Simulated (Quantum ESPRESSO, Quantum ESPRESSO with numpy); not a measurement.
# Band extrema and thermoelectric coefficients of Sr2SeO (invented, started as alpha-NaFeO2), part 7 of 7

How do electrons and holes move in Sr2SeO (invented, started as alpha-NaFeO2)? Find the band edges, their curvature and the transport coefficients against doping.

Quantum ESPRESSO 7.5; DFT PBEsol, scalar-relativistic, plane waves, GBRV ultrasoft pseudopotentials.

So far. Step 6 (Bands along a path): The path shows an indirect gap of 1.77 eV (valence top at Γ, conduction bottom at F). The least direct gap is 2.26 eV. Step 7 (Curvature at the band edges): The refined gap is 1.772 eV, 43 meV under the value on the ground-state mesh, which misses an extremum.

**8. Boltzmann transport at constant relaxation time (continued)**

Rigid bands, constant relaxation time; rows that the mesh does not resolve are left out; y agrees with x. Transport, by row, the first 40 of 48 rows:

| T (K) | doping (cm^-3, + holes) | mu - E_VBM (eV) | S x (uV/K) | S z (uV/K) | sigma/tau x (1/(Ω m s)) | sigma/tau z (1/(Ω m s)) | kappa_e/tau x (W/(m K s)) | kappa_e/tau z (W/(m K s)) | S² sigma/tau x (W/(m K² s)) | S² sigma/tau z (W/(m K² s)) | R_H, B along z (cm³/C) | Lorenz number (1e-8 V²/K²) | conductivity mass (m_e) | minority/majority carriers | mean S with tau ~ 1/DOS (uV/K) |
| --- | --- | --- | --- | --- | --- | --- | --- | --- | --- | --- | --- | --- | --- | --- | --- |
| 300 | -1.00e21 | 2.084 | -33.5 | -35.6 | 5.76e19 | 5.12e19 | 4.12e14 | 3.67e14 | 6.44e10 | 6.48e10 | -0.00529 | 2.38 | 0.508 | 4.90e-37 | -18.7 |
| 300 | -3.00e20 | 1.915 | -70.1 | -71.8 | 1.91e19 | 1.62e19 | 1.29e14 | 1.10e14 | 9.36e10 | 8.33e10 | -0.0174 | 2.25 | 0.467 | 1.10e-33 | -44.6 |
| 300 | -1.00e20 | 1.834 | -128.8 | -130.2 | 6.68e18 | 5.59e18 | 4.10e13 | 3.46e13 | 1.11e11 | 9.47e10 | -0.0518 | 2.05 | 0.446 | 7.70e-32 | -93.8 |
| 300 | -3.00e19 | 1.782 | -215.8 | -217.7 | 2.05e18 | 1.70e18 | 1.17e13 | 9.77e12 | 9.54e10 | 8.05e10 | -0.172 | 1.91 | 0.438 | 1.90e-30 | -174.4 |
| 300 | -1.00e19 | 1.748 | -305.1 | -307.4 | 6.88e17 | 5.68e17 | 3.82e12 | 3.17e12 | 6.40e10 | 5.37e10 | -0.513 | 1.85 | 0.435 | 2.20e-29 | -261.3 |
| 300 | -3.00e18 | 1.714 | -407 | -409.3 | 2.07e17 | 1.71e17 | 1.13e12 | 9.43e11 | 3.43e10 | 2.86e10 | -1.71 | 1.83 | 0.434 | 2.60e-28 | -362.1 |
| 300 | -1.00e18 | 1.685 | -501.1 | -503.5 | 6.90e16 | 5.69e16 | 3.77e11 | 3.13e11 | 1.73e10 | 1.44e10 | -5.12 | 1.83 | 0.434 | 2.40e-27 | -455.9 |
| 300 | -1.00e17 | 1.626 | -699.2 | -701.6 | 6.90e15 | 5.69e15 | 3.77e10 | 3.13e10 | 3.38e9 | 2.80e9 | -51.2 | 1.82 | 0.434 | 2.50e-25 | -654 |
| 300 | 1.00e17 | 0.1606 | 757.4 | 741.6 | 3.72e15 | 1.49e15 | 2.17e10 | 7.30e9 | 2.13e9 | 8.20e8 | 106 | 1.89 | 0.947 | 2.50e-25 | 696 |
| 300 | 1.00e18 | 0.1009 | 559.1 | 543.3 | 3.72e16 | 1.49e16 | 2.17e11 | 7.30e10 | 1.16e10 | 4.40e9 | 10.6 | 1.9 | 0.947 | 2.40e-27 | 497.9 |
| 300 | 3.00e18 | 0.0722 | 464.8 | 449 | 1.12e17 | 4.46e16 | 6.53e11 | 2.19e11 | 2.41e10 | 8.99e9 | 3.52 | 1.9 | 0.948 | 2.70e-28 | 403.7 |
| 300 | 1.00e19 | 0.0399 | 362.4 | 346.5 | 3.71e17 | 1.48e17 | 2.18e12 | 7.30e11 | 4.88e10 | 1.77e10 | 1.05 | 1.91 | 0.95 | 2.30e-29 | 301.8 |
| 300 | 3.00e19 | 0.0082 | 271.5 | 255.1 | 1.11e18 | 4.36e17 | 6.60e12 | 2.19e12 | 8.17e10 | 2.84e10 | 0.348 | 1.93 | 0.955 | 2.20e-30 | 212.1 |
| 300 | 1.00e20 | -0.0339 | 179.5 | 161.6 | 3.65e18 | 1.38e18 | 2.25e13 | 7.18e12 | 1.18e11 | 3.61e10 | 0.102 | 2 | 0.974 | 1.30e-31 | 123.7 |
| 300 | 3.00e20 | -0.089 | 110.7 | 88.7 | 1.06e19 | 3.60e18 | 6.88e13 | 1.97e13 | 1.30e11 | 2.84e10 | 0.0327 | 2.12 | 1.03 | 5.20e-33 | 60.5 |
| 300 | 1.00e21 | -0.1857 | 61.1 | 20.4 | 3.12e19 | 7.48e18 | 2.16e14 | 4.19e13 | 1.16e11 | 3.10e9 | 0.00971 | 2.26 | 1.21 | 3.70e-35 | 14.6 |
| 600 | -1.00e21 | 2.076 | -66.2 | -69.4 | 5.69e19 | 5.08e19 | 7.74e14 | 6.94e14 | 2.49e11 | 2.45e11 | -0.00531 | 2.27 | 0.513 | 5.90e-19 | -38.6 |
| 600 | -3.00e20 | 1.899 | -127.4 | -130.8 | 1.86e19 | 1.60e19 | 2.29e14 | 2.01e14 | 3.02e11 | 2.73e11 | -0.0175 | 2.07 | 0.477 | 6.10e-17 | -89.7 |
| 600 | -1.00e20 | 1.803 | -204.8 | -207.9 | 6.42e18 | 5.44e18 | 7.37e13 | 6.41e13 | 2.69e11 | 2.35e11 | -0.0523 | 1.93 | 0.463 | 1.20e-15 | -161.2 |
| 600 | -3.00e19 | 1.726 | -301.7 | -304.7 | 1.95e18 | 1.65e18 | 2.17e13 | 1.87e13 | 1.78e11 | 1.53e11 | -0.174 | 1.86 | 0.457 | 1.70e-14 | -255.3 |
| 600 | -1.00e19 | 1.665 | -394.3 | -397.4 | 6.54e17 | 5.50e17 | 7.17e12 | 6.20e12 | 1.02e11 | 8.69e10 | -0.52 | 1.84 | 0.455 | 1.70e-13 | -347 |
| 600 | -3.00e18 | 1.601 | -497.4 | -500.4 | 1.96e17 | 1.65e17 | 2.15e12 | 1.85e12 | 4.86e10 | 4.14e10 | -1.73 | 1.83 | 0.454 | 1.90e-12 | -449.7 |
| 600 | -1.00e18 | 1.544 | -591.8 | -594.9 | 6.55e16 | 5.51e16 | 7.15e11 | 6.17e11 | 2.30e10 | 1.95e10 | -5.2 | 1.83 | 0.454 | 1.80e-11 | -544 |
| 600 | -1.00e17 | 1.425 | -790.1 | -793.2 | 6.55e15 | 5.51e15 | 7.14e10 | 6.17e10 | 4.09e9 | 3.47e9 | -52 | 1.83 | 0.454 | 1.80e-9 | -742.3 |
| 600 | 1.00e17 | 0.3826 | 861 | 820.5 | 3.41e15 | 1.11e15 | 3.91e10 | 7.51e9 | 2.53e9 | 7.44e8 | 101 | 1.8 | 1.07 | 1.80e-9 | 787.9 |
| 600 | 1.00e18 | 0.2635 | 662.6 | 622.1 | 3.41e16 | 1.10e16 | 3.91e11 | 7.51e10 | 1.50e10 | 4.28e9 | 10.1 | 1.8 | 1.07 | 1.80e-11 | 589.5 |
| 600 | 3.00e18 | 0.2065 | 568.1 | 527.5 | 1.02e17 | 3.31e16 | 1.17e12 | 2.25e11 | 3.30e10 | 9.21e9 | 3.38 | 1.8 | 1.07 | 2.00e-12 | 495 |
| 600 | 1.00e19 | 0.1435 | 464.8 | 424.1 | 3.40e17 | 1.10e17 | 3.91e12 | 7.48e11 | 7.35e10 | 1.98e10 | 1.01 | 1.81 | 1.07 | 1.70e-13 | 391.8 |
| 600 | 3.00e19 | 0.0848 | 371.5 | 330.2 | 1.02e18 | 3.25e17 | 1.17e13 | 2.22e12 | 1.40e11 | 3.55e10 | 0.337 | 1.81 | 1.07 | 1.90e-14 | 298.8 |
| 600 | 1.00e20 | 0.0161 | 272.2 | 228.9 | 3.35e18 | 1.04e18 | 3.91e13 | 7.18e12 | 2.48e11 | 5.43e10 | 0.1 | 1.84 | 1.09 | 1.50e-15 | 200.4 |
| 600 | 3.00e20 | -0.0575 | 188.7 | 140 | 9.74e18 | 2.74e18 | 1.16e14 | 1.96e13 | 3.47e11 | 5.38e10 | 0.0331 | 1.89 | 1.14 | 1.20e-16 | 119.1 |
| 600 | 1.00e21 | -0.1671 | 113.6 | 48.1 | 2.94e19 | 6.00e18 | 3.69e14 | 4.87e13 | 3.80e11 | 1.39e10 | 0.00989 | 2.02 | 1.3 | 4.30e-18 | 53 |
| 900 | -1.00e21 | 2.063 | -95.9 | -100.5 | 5.59e19 | 5.02e19 | 1.08e15 | 9.90e14 | 5.14e11 | 5.07e11 | -0.00533 | 2.15 | 0.521 | 9.60e-13 | -58.7 |
| 900 | -3.00e20 | 1.871 | -170.7 | -175.3 | 1.80e19 | 1.57e19 | 3.18e14 | 2.85e14 | 5.25e11 | 4.82e11 | -0.0176 | 1.98 | 0.49 | 3.80e-11 | -126.5 |
| 900 | -1.00e20 | 1.754 | -254.9 | -259.4 | 6.18e18 | 5.31e18 | 1.04e14 | 9.27e13 | 4.01e11 | 3.57e11 | -0.0527 | 1.89 | 0.479 | 5.10e-10 | -207.2 |
| 900 | -3.00e19 | 1.649 | -354.7 | -359.1 | 1.87e18 | 1.60e18 | 3.09e13 | 2.75e13 | 2.36e11 | 2.07e11 | -0.175 | 1.85 | 0.474 | 6.60e-9 | -305.4 |
| 900 | -1.00e19 | 1.561 | -448.2 | -452.6 | 6.26e17 | 5.36e17 | 1.03e13 | 9.12e12 | 1.26e11 | 1.10e11 | -0.525 | 1.84 | 0.473 | 6.20e-8 | -398.5 |
| 900 | -3.00e18 | 1.466 | -551.6 | -556 | 1.88e17 | 1.61e17 | 3.07e12 | 2.73e12 | 5.72e10 | 4.97e10 | -1.75 | 1.84 | 0.473 | 7.00e-7 | -501.6 |
| 900 | -1.00e18 | 1.381 | -646.1 | -650.5 | 6.27e16 | 5.36e16 | 1.03e12 | 9.11e11 | 2.62e10 | 2.27e10 | -5.25 | 1.84 | 0.472 | 6.40e-6 | -596.1 |
| 900 | -1.00e17 | 1.202 | -843.7 | -848.6 | 6.27e15 | 5.37e15 | 1.13e11 | 9.36e10 | 4.47e9 | 3.86e9 | -52.5 | 1.98 | 0.472 | 6.40e-4 | -794.2 |

Mean of the diagonal. The Seebeck coefficient by p-type doping:

```csv
p-type doping (cm^-3),300 K (μV/K),600 K (μV/K),900 K (μV/K)
1.0e17,752,848,897
1.0e18,554,649,704
3.0e18,460,555,610
1.0e19,357,451,506
3.0e19,266,358,412
1.0e20,174,258,310
3.0e20,103,172,220
1.0e21,47.5,91.8,130
```

The density of states has structure finer than the step of the table below, so its rows give means over 0.2 eV, whole bins alone (the curve runs from -1.5 to 3.26 eV). Peaks (eV: height): -0.68: 3.09, 2.96: 2.49.

The density of states by energy, zero at the valence-band maximum; means over each step:

energy (eV), density of states (states/eV/cell) and a bar:
```
     -1.4       5.45 ##############################
     -1.2       3.31 ##################
     -1.0       2.00 ###########
     -0.8       2.22 ############
     -0.6       2.58 ##############
     -0.4       1.62 #########
     -0.2       0.99 #####
      0.0       0.14 #
      0.2       0.00 
      0.4       0.00 
      0.6       0.00 
      0.8       0.00 
      1.0       0.00 
      1.2       0.00 
      1.4       0.00 
      1.6       0.00 
      1.8       0.11 #
      2.0       0.38 ##
      2.2       0.58 ###
      2.4       0.83 #####
      2.6       1.16 ######
      2.8       1.94 ###########
      3.0       2.15 ############
```

Settings: bands on 12×12×12 points, 1089 star functions (5 a point), sums on 81×81×81; no shift of the gap.

The thermal density-of-states mass of electrons, 1.1 mₑ, agrees with 1.1 mₑ from the curvature and the valley count.

**9. Outcome**

```yaml
gap: 1.772 eV, indirect
valence_band_maximum: Γ
conduction_band_minimum: F
electron_masses_m: 0.284, 0.366, 1.36
electron_valleys: 3
hole_masses_along_100_from_the_top_branch_down_m: 1.16, 0.223
hole_masses_along_001_from_the_top_branch_down_m: 1.52, 1.52
seebeck_coefficient_at_300_k_n_type_1e19_cm_minus3_x_y_z: -305, -305, -307 µV/K
seebeck_coefficient_at_300_k_p_type_1e19_cm_minus3_x_y_z: 362, 362, 346 µV/K
```

Sr2SeO (invented, started as alpha-NaFeO2) has an indirect gap of 1.77 eV at this level, from Γ to F, with conductivity masses of 0.43 mₑ (from the curvature) for electrons and 0.95 mₑ (thermal average) for holes. The conduction valley is strongly anisotropic: its heaviest mass is 4.8 times its lightest. The valence top is 2-fold degenerate, so holes have several branches whose masses depend on direction. At 1e20 cm⁻³ and 300 K the power factor over τ is larger for electrons, by a factor of 1.2; equal relaxation times are assumed, which favours heavy bands. Between 1e17 and 1e18 cm⁻³ the Seebeck coefficient of holes falls by 198 µV/K, the (k/e) ln 10 = 198 µV/K a decade of a non-degenerate gas. Semilocal functionals usually give gaps that are too small, and light masses that are too light along with them. Spin–orbit coupling is left out, which can shift and split bands of the heavier elements. The structure was built on a prototype and is not known to exist; its stability against other structures was not tested.

Wall times in the study that this comes from, which may hold more runs than are used here (Quantum ESPRESSO's pw.x, PBEsol, Sr2SeO, 4 atoms, cutoff 45 Ry), all on 4 MPI ranks of Arm Neoverse V2, shared host:

| run | k-mesh | dense mesh | runs | wall time |
| --- | --- | --- | --- | --- |
| SCF | 6×6×6 | – | 1 | 20 s |
| cell relaxation | 9×9×9 | – | 1 | 12 min |
| SCF | 9×9×9 | – | 1 | 77 s |
| states at fixed density | 12×12×12 | 12×12×12 | 1 | 2 min |
| bands at fixed density | – | – | 2 | 36 to 99 s each |

Each time is that of one step. Some steps read the files of earlier runs, which need not all be listed here.

[Launcher and loader lines and one remark on files are left out of these logs.]

[Logs are printed without paths, hosts, clocks, repeated set-up lines and the standing remarks that a program may print on its own settings, such as how far it seeks lower states.]

[Hosts, paths, dates, database ids (printed as entryN), source tags and the programs' standing remarks are cut or masked in the printed files.]
